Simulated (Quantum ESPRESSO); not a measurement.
# Energy and gap at +3 % biaxial strain: honeycomb InAs, 1 layer

Method. Quantum ESPRESSO 7.5 driven by ASE, PBE, GBRV ultrasoft, ESM (bc1); atomic heights clamped; cell area 16.463 Å² at zero strain.

| strain (%) | energy (meV a cell) | gap on the mesh (eV) |
| --- | --- | --- |
| −3 | 65.40 | 1.060 |
| −1.5 | 16.16 | 0.923 |
| 0 | 0.00 | 0.792 |
| +1.5 | 11.86 | 0.602 |

One more run was made and is withheld. What are energy and gap at +3 %, and how stiff is the sheet?

**Worked estimate.** About zero, E'' = (16.16 + 11.86 − 2 × 0.00)/1.5² = 12.45 meV per %² and E' = (11.86 − 16.16)/3 = −1.43 meV per %. With E = A K ε², where K = (C11 + C22)/2 + C12 (C11 + C12 for a hexagonal sheet), K = 12.45 × 10/(2 × 16.463) × 16.02 = 61 N/m. The parabola gives E(+3 %) = 0.00 + 3 × (−1.43) + 4.5 × 12.45 = 51.7 meV. Continuing the last slope, the gap is 2 × 0.602 − 0.792 = 0.412 eV.

**The withheld run.** E = 47.5 meV and the gap 0.436 eV. The parabola misses by +4.2 meV, too high, since bonds soften under tension. The gap's line misses by −0.024 eV.

Caveats: Clamped heights stiffen sheets with several planes. Semilocal gap, no spin-orbit coupling.

Measured cost: 3.4 min on 2 MPI ranks of Arm Neoverse V2, shared host (Quantum ESPRESSO, whole script of 5 runs, PBE, InAs, k-mesh 12×12×1, cutoff 40 Ry).
